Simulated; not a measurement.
**How the conductance of TiC/AlN/NbN changes with thickness**

Wanted: T(E), the conductance and its decay constant for TiC/AlN/NbN. The lower electrode is TiC rock salt(001), the upper one NbN rock salt(001); the barrier is AlN zinc blende(001) (N and Al faces). In the first transport cell, after relaxation, the nearest pair of electrode and barrier is Ti–N at 2.26 Å, at a slant, at the lower face and N–Al at 3.25 Å, at a slant, at the upper one. All share a net of side 3.087 Å, which strains the lower electrode by +0.8 %, the upper one by -1.2 % and the barrier by -0.8 %, against typed lattice constants near PBE's. The first steps treat the bulk electrodes alone.

Calculated with an electronic-structure code; PBE DFT, plane waves, PAW files, in the first sound run; inputs show where later runs differ.

## (1) Starting point

The structure is tetragonal, space group I4/mmm (No. 139). Conventional cell: a = 3.087 Å, b = 3.087 Å, c = 4.305 Å, α = 90.00°, β = 90.00°, γ = 90.00°. Nearest to C lie 6 Ti at 2.15 to 2.18 Å. Ti has 6 C at 2.15 to 2.18 Å nearest. Farther neighbours are not listed.

## (2) The strained electrode, electrode TiC rock salt(001)

The electrode is held to the junction's net and relaxed along the normal; its spacing is used for the ideal lead layers.

File input.yaml:

```yaml
crystal:
  lattice:
    - [3.087, 0.0, 0.0]
    - [0.0, 3.087, 0.0]
    - [0.0, 0.0, 4.3050259131]
  atoms:
    - { symbol: C, position: [0.0, 0.0, 0.0] }
    - { symbol: Ti, position: [0.5, 0.5, 0.0] }
    - { symbol: C, position: [0.5, 0.5, 0.5] }
    - { symbol: Ti, position: [0.0, 0.0, 0.5] }
kpoints:
  mp_grid: { grid: [12, 12, 7] }
scf:
  occupations: { method: fermi_dirac, width: 0.1 }
  max_iter: 150
hamiltonian:
  xc: pbe
relax:
  f_tol: 0.01
  max_steps: 40
  cell: { fix: [a, b, angles] }
```

Command:

```bash
dft run input.yaml --threads 4 --pin off --max-ram 12288MiB --backend cpu --events-out ev --progress --plain --runs-dir out
```

Numbers of over 12 decimals in the logs are rounded to 6 here.

Output:

```text
Engine: dft, aarch64-unknown-linux-gnu
Pseudopotentials: kind: paw
Pseudopotential: C, paw, valence charge 4, recommended cutoff 420 eV (normal), C.paw
Pseudopotential: Ti, paw, valence charge 12, recommended cutoff 420 eV (normal), Ti.paw
Functional definition: PBE
  parameter kappa = 0.804
  parameter beta = 0.066725
  exchange = pbe_x(kappa = kappa, mu = beta*pi^2/3)
  correlation = pbe_c(beta = beta)
Crystal: 4 atoms, lattice volume = 41.025 Å³
Basis set: ecut = 420 eV, 815 PW (Γ), exchange–correlation on 48×48×60 points (8 copies of the dense FFT grid, shifted against one another)
Bands: 20, of which v1, the nominal top of the filled ones, is band 16 counted from 1 (15 counted from 0)
Symmetry: 32 space group operations
Space group: I4/mmm (ITA 139), of the structure as read, at distance tolerance 3.4e-5 Å
k-points: 112 of 1008
Non-local potential: C, projectors of the file, l = 0: 2, l = 1: 2, l = 2: 1
Non-local potential: Ti, projectors of the file, l = 0: 3, l = 1: 2, l = 2: 3, l = 3: 1
PAW form: soft (Blöchl's): semilocal exchange-correlation on the pseudo side does not see the compensation charge
PAW one-centre angular grid: C, 110 points (default); XC on 64 Gauss nodes
PAW one-centre angular grid: Ti, 590 points (default); XC on 64 Gauss nodes
Initial density: superposition of atomic densities (neutral atoms: chi_scale 0, normalization atom), corrected by the library's trained network
Initial wavefunctions: pseudopotential atomic-orbital guess
Functional: x = pbe(κ = 0.804, μ = 0.219515), c = pbe(β = 0.066725)
SCF iter   1: F=—  HF=-5504.547777 eV  |F-HF|=—  |Δ(HF+E_count)|=         —  Δρ=3.74e-3  dr2=3.94e-3  ethr=1.77e-3  ⟨swp⟩=4.6  Hψ=8471  notcnv=0
preconditioner: auto → Kerker (q_TF=auto, 2.618 Å⁻¹)  [metal: Δε(μ)=0.006 eV  Ē_g=6.706 eV  σ=0.100 eV  W_gap=0.02  n_scr=14 (ndim 8)  ℏωp=23.2 eV  f_vac=0.000  D(μ)=0.57/eV (n_scr^D=2)]
SCF iter   2: F=—  HF=-5504.547056 eV  |F-HF|=—  |Δ(HF+E_count)|=   7.22e-4  Δρ=1.81e-3  dr2=6.52e-4  ethr=1.23e-5  ⟨swp⟩=1.7  Hψ=3414  notcnv=0
SCF iter   3: F=—  HF=-5504.547068 eV  |F-HF|=—  |Δ(HF+E_count)|=   1.21e-5  Δρ=5.31e-4  dr2=7.03e-5  ethr=2.04e-6  ⟨swp⟩=2.0  Hψ=2642  notcnv=0
SCF iter   4: F=—  HF=-5504.547042 eV  |F-HF|=—  |Δ(HF+E_count)|=   2.60e-5  Δρ=8.94e-5  dr2=2.18e-6  ethr=2.20e-7  ⟨swp⟩=2.5  Hψ=3105  notcnv=0
iter 5 did not close the SCF: its close was put off for the readings that it lacked (scf_convergence_deferred on its scf_iter line)
SCF iter   5: F=-5504.547042 eV  HF=-5504.547042 eV  |F-HF|=1.62e-8  |Δ(HF+E_count)|=   5.79e-7  Δρ=1.38e-5  dr2=4.37e-8  ethr=6.80e-9  ⟨swp⟩=2.4  Hψ=2860  notcnv=0
SCF iter   6: F=-5504.547042 eV  HF=-5504.547042 eV  |F-HF|=5.73e-10  |Δ(HF+E_count)|=   2.71e-8  Δρ=2.06e-6  dr2=7.06e-10  ethr=1.37e-10  ⟨swp⟩=2.0  Hψ=6869  notcnv=0
SCF 1 converged in 6 iterations: F = -5504.547042 eV  dr2 = 7.06e-10
  greatest PAW one-centre occupation: 0.999 electrons in one spin orbital (limit 2), on the Ti atom at site 3 (counted from 0), in its partial waves of l = 0
relax step   1: F+E_penalty+E_count = -5504.54704231 eV  Δ(F+E_penalty+E_count) = +0.000e0 eV  max|allowed force component| = 1.130e-29 eV/Å  Δτ_max = 0.0000 Å  P = -2.011 GPa  Ω = 41.025 Å³  fix = [a, b, alpha, beta, gamma]  reactions: a -3.777, b -3.777 GPa  (6 SCF iters, dr2 threshold 1.00e-7 eV, accepted)
Crystal: 4 atoms, lattice volume = 41.098 Å³
Initial density: handed on by an earlier stage of this run
Initial wavefunctions: those handed on with the density
iter 1 solved again at ethr=4.18e-7 eV; its pass at ethr=3.10e-3 eV (dr2=1.34e-4 eV) is discarded
SCF iter   1: F=—  HF=-5504.547458 eV  |F-HF|=—  |Δ(HF+E_count)|=         —  Δρ=5.78e-4  dr2=1.50e-4  ethr=4.18e-7  ⟨swp⟩=2.2  Hψ=12857  notcnv=0
preconditioner: auto → Kerker (q_TF=auto, 2.617 Å⁻¹)  [metal: Δε(μ)=0.005 eV  Ē_g=6.716 eV  σ=0.100 eV  W_gap=0.01  n_scr=14 (ndim 8)  ℏωp=23.2 eV  f_vac=0.000  D(μ)=0.56/eV (n_scr^D=2)]
SCF iter   2: F=—  HF=-5504.547407 eV  |F-HF|=—  |Δ(HF+E_count)|=   5.01e-5  Δρ=2.55e-4  dr2=2.64e-5  ethr=4.18e-7  ⟨swp⟩=2.0  Hψ=2707  notcnv=0
SCF iter   3: F=—  HF=-5504.547399 eV  |F-HF|=—  |Δ(HF+E_count)|=   8.61e-6  Δρ=6.97e-5  dr2=2.08e-6  ethr=8.26e-8  ⟨swp⟩=2.3  Hψ=2876  notcnv=0
iter 4 did not close the SCF: its close was put off for the readings that it lacked (scf_convergence_deferred on its scf_iter line)
SCF iter   4: F=-5504.547398 eV  HF=-5504.547398 eV  |F-HF|=1.68e-8  |Δ(HF+E_count)|=   6.31e-7  Δρ=1.64e-5  dr2=7.78e-8  ethr=6.49e-9  ⟨swp⟩=2.1  Hψ=2947  notcnv=0
iter 5 did not close the SCF: its close was put off for the readings that it lacked (scf_convergence_deferred on its scf_iter line)
SCF iter   5: F=-5504.547398 eV  HF=-5504.547398 eV  |F-HF|=1.19e-9  |Δ(HF+E_count)|=  6.08e-10  Δρ=4.25e-6  dr2=4.73e-9  ethr=2.43e-10  ⟨swp⟩=2.4  Hψ=3342  notcnv=0
SCF iter   6: F=-5504.547398 eV  HF=-5504.547398 eV  |F-HF|=1.73e-11  |Δ(HF+E_count)|=  4.67e-10  Δρ=4.95e-7  dr2=6.30e-11  ethr=1.48e-11  ⟨swp⟩=1.0  Hψ=6253  notcnv=0
SCF 2 converged in 6 iterations: F = -5504.547398 eV  dr2 = 6.30e-11
relax step   2: F+E_penalty+E_count = -5504.54739815 eV  Δ(F+E_penalty+E_count) = -3.558e-4 eV  max|allowed force component| = 3.599e-29 eV/Å  Δτ_max = 0.0000 Å  P = -2.467 GPa  Ω = 41.098 Å³  energy of the carried Pulay correction = -1.225e-4 eV  fix = [a, b, alpha, beta, gamma]  reactions: a -3.986, b -3.986 GPa  (6 SCF iters, dr2 threshold 4.00e-7 eV, accepted)
Crystal: 4 atoms, lattice volume = 41.142 Å³
iter 1 solved again at ethr=1.49e-7 eV; its pass at ethr=3.10e-3 eV (dr2=4.78e-5 eV) is discarded
SCF iter   1: F=—  HF=-5504.547437 eV  |F-HF|=—  |Δ(HF+E_count)|=         —  Δρ=3.46e-4  dr2=5.37e-5  ethr=1.49e-7  ⟨swp⟩=2.2  Hψ=12841  notcnv=0
preconditioner: auto → Kerker (q_TF=auto, 2.616 Å⁻¹)  [metal: Δε(μ)=0.009 eV  Ē_g=6.711 eV  σ=0.100 eV  W_gap=0.02  n_scr=14 (ndim 8)  ℏωp=23.2 eV  f_vac=0.000  D(μ)=0.56/eV (n_scr^D=2)]
SCF iter   2: F=—  HF=-5504.547408 eV  |F-HF|=—  |Δ(HF+E_count)|=   2.97e-5  Δρ=1.53e-4  dr2=9.57e-6  ethr=1.49e-7  ⟨swp⟩=2.1  Hψ=2731  notcnv=0
SCF iter   3: F=—  HF=-5504.547404 eV  |F-HF|=—  |Δ(HF+E_count)|=   3.11e-6  Δρ=4.13e-5  dr2=7.30e-7  ethr=2.99e-8  ⟨swp⟩=2.3  Hψ=2888  notcnv=0
iter 4 did not close the SCF: its close was put off for the readings that it lacked (scf_convergence_deferred on its scf_iter line)
SCF iter   4: F=-5504.547404 eV  HF=-5504.547404 eV  |F-HF|=5.75e-9  |Δ(HF+E_count)|=   2.21e-7  Δρ=9.73e-6  dr2=2.76e-8  ethr=2.28e-9  ⟨swp⟩=2.1  Hψ=2949  notcnv=0
iter 5 did not close the SCF: its close was put off for the readings that it lacked (scf_convergence_deferred on its scf_iter line)
SCF iter   5: F=-5504.547404 eV  HF=-5504.547404 eV  |F-HF|=4.49e-10  |Δ(HF+E_count)|=  2.28e-10  Δρ=2.55e-6  dr2=1.72e-9  ethr=8.62e-11  ⟨swp⟩=2.5  Hψ=3470  notcnv=0
SCF iter   6: F=-5504.547404 eV  HF=-5504.547404 eV  |F-HF|=6.37e-12  |Δ(HF+E_count)|=  1.64e-10  Δρ=3.00e-7  dr2=2.37e-11  ethr=5.37e-12  ⟨swp⟩=1.0  Hψ=6188  notcnv=0
SCF 3 converged in 6 iterations: F = -5504.547404 eV  dr2 = 2.37e-11
relax step   3: F+E_penalty+E_count = -5504.54740427 eV  Δ(F+E_penalty+E_count) = -6.114e-6 eV  max|allowed force component| = 9.713e-30 eV/Å  Δτ_max = 0.0000 Å  P = -2.738 GPa  Ω = 41.142 Å³  energy of the carried Pulay correction = -1.960e-4 eV  fix = [a, b, alpha, beta, gamma]  reactions: a -4.111, b -4.111 GPa  (6 SCF iters, dr2 threshold 4.00e-7 eV, accepted)
Initial wavefunctions: pseudopotential atomic-orbital guess (no wavefunctions were taken with the density)
iter 1 solved again at ethr=2.86e-9 eV; its pass at ethr=3.10e-3 eV (dr2=9.16e-7 eV) is discarded
SCF iter   1: F=—  HF=-5504.547601 eV  |F-HF|=—  |Δ(HF+E_count)|=         —  Δρ=1.18e-4  dr2=1.42e-7  ethr=2.86e-9  ⟨swp⟩=3.2  Hψ=15339  notcnv=0
preconditioner: auto → Kerker (q_TF=auto, 2.616 Å⁻¹)  [metal: Δε(μ)=0.010 eV  Ē_g=6.713 eV  σ=0.100 eV  W_gap=0.02  n_scr=14 (ndim 8)  ℏωp=23.2 eV  f_vac=0.000  D(μ)=0.56/eV (n_scr^D=2)]
SCF iter   2: F=—  HF=-5504.547596 eV  |F-HF|=—  |Δ(HF+E_count)|=   4.94e-6  Δρ=5.98e-5  dr2=3.32e-8  ethr=4.43e-10  ⟨swp⟩=2.0  Hψ=3999  notcnv=0
SCF iter   3: F=—  HF=-5504.547601 eV  |F-HF|=—  |Δ(HF+E_count)|=   4.78e-6  Δρ=6.48e-6  dr2=1.96e-9  ethr=1.04e-10  ⟨swp⟩=1.8  Hψ=2760  notcnv=0
SCF iter   4: F=—  HF=-5504.547601 eV  |F-HF|=—  |Δ(HF+E_count)|=   4.99e-8  Δρ=6.75e-7  dr2=7.99e-11  ethr=6.12e-12  ⟨swp⟩=2.2  Hψ=2906  notcnv=0
iter 5 did not close the SCF: its close was put off for the readings that it lacked (scf_convergence_deferred on its scf_iter line)
SCF iter   5: F=-5504.547601 eV  HF=-5504.547601 eV  |F-HF|=1.36e-11  |Δ(HF+E_count)|=  3.73e-11  Δρ=3.12e-7  dr2=1.20e-11  ethr=1.00e-12  ⟨swp⟩=1.0  Hψ=2240  notcnv=0
iter 6 did not close the SCF: its close was put off for the readings that it lacked (scf_convergence_deferred on its scf_iter line)
SCF iter   6: F=-5504.547601 eV  HF=-5504.547601 eV  |F-HF|=9.09e-13  |Δ(HF+E_count)|=  1.73e-11  Δρ=2.32e-8  dr2=1.48e-13  ethr=1.00e-12  ⟨swp⟩=1.0  Hψ=2240  notcnv=0
iter 7 did not close the SCF: its close was put off for the readings that it lacked (scf_convergence_deferred on its scf_iter line)
SCF iter   7: F=-5504.547601 eV  HF=-5504.547601 eV  |F-HF|=9.09e-13  |Δ(HF+E_count)|=    0.00e0  Δρ=5.85e-9  dr2=5.47e-15  ethr=1.00e-12  ⟨swp⟩=1.0  Hψ=2240  notcnv=0
iter 8 did not close the SCF: its close was put off for the readings that it lacked (scf_convergence_deferred on its scf_iter line)
SCF iter   8: F=-5504.547601 eV  HF=-5504.547601 eV  |F-HF|=1.82e-12  |Δ(HF+E_count)|=  1.82e-12  Δρ=1.62e-9  dr2=1.14e-15  ethr=1.00e-12  ⟨swp⟩=1.0  Hψ=2240  notcnv=0
SCF iter   9: F=-5504.547601 eV  HF=-5504.547601 eV  |F-HF|=0.00e0  |Δ(HF+E_count)|=  9.09e-13  Δρ=8.25e-10  dr2=2.12e-16  ethr=1.00e-12  ⟨swp⟩=1.0  Hψ=4928  notcnv=0
SCF 4 converged in 9 iterations: F = -5504.547601 eV  dr2 = 2.12e-16
relax step   4: F+E_penalty+E_count = -5504.54760117 eV  Δ(F+E_penalty+E_count) = -1.969e-4 eV  max|allowed force component| = 6.496e-30 eV/Å  Δτ_max = 0.0000 Å  P = -2.732 GPa  Ω = 41.142 Å³  fix = [a, b, alpha, beta, gamma]  reactions: a -4.107, b -4.107 GPa  stress off target by 1.92e-2 GPa on what of the cell is left free  SCF on the basis re-selected at this cell (its energy is not comparable with the rows above)  (9 SCF iters)
basis re-selected at this cell: Δ(F+E_penalty+E_count) = -1.969e-4 eV, ΔP = +0.006 GPa vs the last step (what re-selecting the basis moved, of the pressure what is left beyond the Pulay correction that the steps carried, after the strain that the cell walked since its last selection, with what the two solves' SCF thresholds leave and, on support functions, any second-order correction that the steps lacked; it is no m [...]
SCF converged after 9 iterations
Free energy (F): -5504.547601 eV
Harris-Foulkes:  -5504.547601 eV  (|F-HF|=0.00e0)
Internal energy: -5504.528656 eV  (E = F + TS)
E sigma→0 (E₀):  -5504.538129 eV
Entropy (-TS):   -0.018945 eV (-4.736 meV/atom)
Fermi energy:    14.477645 eV
--- Per-component energies (eV) ---
  E_band       = -228.742925
  E_kinetic    = 723.156379
  E_local      = -1565.950912  (includes V_loc(G=0)·N_el)
  E_nonlocal   = 63.825702
  E_hartree    = 634.015856
  E_xc         = -294.394587
  E_vxc        = -367.602110  (∫ρ·V_xc dr)
  E_paw        = -2290.307251  (= ΣΔE_a)
  E_vpaw       = -350.204013  (= ΣTr[D̂ρ^β])
  E_aug_tail   = 0.000317  (compensation charges beyond the density's cutoff)
  E_ewald      = -2774.874161
  E_smearing   = -0.018945  (= −TS)
  E_closure    = 0.000000  (closes the sum)
  Σ components = -5504.547601   (vs F -5504.547601, Δ=0.00e0)
--- Forces (eV/Å), atoms counted from 1 ---
  atom   1  C     -0.00000000     0.00000000     0.00000000
  atom   2  Ti     0.00000000    -0.00000000     0.00000000
  atom   3  C      0.00000000     0.00000000     0.00000000
  atom   4  Ti     0.00000000     0.00000000    -0.00000000
  max |Σ_I F_I| component: 5.57e-30 eV/Å
--- Stress (GPa, compression-positive) ---
       -4.107294      -0.000000       0.000000
       -0.000000      -4.107294       0.000000
        0.000000       0.000000       0.019200
  P = ⅓ Tr σ = -2.7318 GPa (-27.318 kbar)
--- Relaxed structure (3 steps of the walk, 3 accepted, 1 SCFs on fresh bases) ---
  F+E_penalty+E_count = -5504.54760117 eV   max|allowed force component| = 6.496e-30 eV/Å   (the final SCF, on the basis selected at the relaxed cell)
  cell:  # Å, volume = 41.1425 Å³
    - [3.087, 0, 0.0]
    - [0, 3.087, 0.0]
    - [0.0, 0.0, 4.317347]
  atoms:
    - { symbol: C, position: [0, 0, 0.0] }
    - { symbol: Ti, position: [0.5, 0.5, 0.0] }
    - { symbol: C, position: [0.5, 0.5, 0.5] }
    - { symbol: Ti, position: [0, 0, 0.5] }
```

Wall time 5.2 s (4 threads of Arm Neoverse V2, shared host); peak memory 0.39 GiB.

Step by step:

```
step  energy less that of the first step (eV)  largest force component (eV/Å)  pressure (GPa)  volume (Å³)
   1                                   0.0000                          0.0000           -2.01        41.03
   2                                  -0.0004                          0.0000           -2.47        41.10
   3                                  -0.0004                          0.0000           -2.74        41.14
  4*                                  -0.0006                          0.0000           -2.73        41.14
```

Relaxation steps marked * repeat the geometry before them on a plane-wave basis chosen anew for their cell, so energy and pressure can jump there.

The run keeps the 32 symmetry operations that it works with, so distortions that break them were not tested.

```
conventional cell, symmetrised  before  after  change
                         a (Å)   3.087  3.087  +0.0 %
                         b (Å)   3.087  3.087  +0.0 %
                         c (Å)   4.305  4.317  +0.3 %
              volume (Å³/atom)   10.26  10.29  +0.3 %
```

Final coordinates:

```xyz
4
Lattice="3.0870 0.0000 0.0000 0.0000 3.0870 0.0000 0.0000 0.0000 4.3173" Properties=species:S:1:pos:R:3 pbc="T T T"
C     0.0000    0.0000    0.0000
Ti    1.5435    1.5435    0.0000
C     1.5435    1.5435    2.1587
Ti    0.0000    0.0000    2.1587
```

Numbers from this step:

```yaml
free_energy: -5504.5476 eV
fermi_energy: 14.48 eV
pressure: -2.732 GPa
```

The cell grew by 0.3 % in volume.

(Continued in part 2 of 8.)

[Logs are printed without paths, hosts, clocks, repeated set-up lines and the standing remarks that a program may print on its own settings, such as how far it seeks lower states.]

[Hosts, paths, dates, database ids (printed as entryN), source tags and the programs' standing remarks are cut or masked in the printed files.]
